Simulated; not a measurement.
# Calculated records

## W2C(OH)2 MXene monolayer in a perpendicular field

The cell holds 7 atoms: 2 H, 2 O, 2 W and 1 C. Cell: a = 2.886 Å, b = 2.886 Å, c = 25.650 Å, α = 90.0°, β = 90.0°, γ = 120.0°. Vacuum lies along c.

```xyz
7
Lattice="2.8862 0.0000 0.0000 -1.4431 2.4995 0.0000 0.0000 0.0000 25.6504" Properties=species:S:1:pos:R:3
H     0.0000    1.6663    9.0000
O     0.0000    1.6663    9.9857
W     1.4431    0.8332   11.4701
C     0.0000    0.0000   12.8252
W     0.0000    1.6663   14.1803
O     1.4431    0.8332   15.6647
H     1.4431    0.8332   16.6504
```

| Property | Result |
| --- | --- |
| method | plane-wave DFT, PBE-D4, built-in PAW (and 2 further levels or steps) |
| program | unnamed code |
| settings of one run | cutoff 420 eV, 18×18×1 k-mesh, smearing width 0.05 eV, 1 layers, stack W2C(OH)2 MXene monolayer |
| cost | 10 runs, 3.4 min in all on 4 threads of Intel Xeon Platinum 8488C (Sapphire Rapids), shared host (the runs of this entry) |
| notes | The program’s warnings: xc potential rough in thin density. The main runs have no spin polarisation; a magnetic state could lie lower and would change these results. The field series itself is without spin-orbit coupling. The MXene’s terminations sit over the metal atoms of its far layer; the site over carbon or nitrogen, which some compounds prefer, was not run. |
| gap without field | none |
| work function, upper face | 2.50 eV |
| equivalent conductor thickness, atoms held | 12.9 Å |

The induced dipole equals that of a perfect conductor 12.92 Å thick, while the outer atoms lie 7.65 Å apart. There is no gap over 0.03 eV, with or without the field.

[Logs are printed without paths, hosts, clocks, repeated set-up lines and the standing remarks that a program may print on its own settings, such as how far it seeks lower states.]

[Hosts, paths, dates, database ids (printed as entryN), source tags and the programs' standing remarks are cut or masked in the printed files.]

[Maps of the electrostatic potential energy from the program leave out the sawtooth potential of an applied field or a dipole correction, so their vacuum need not be flat; planar profiles and work functions include it.]
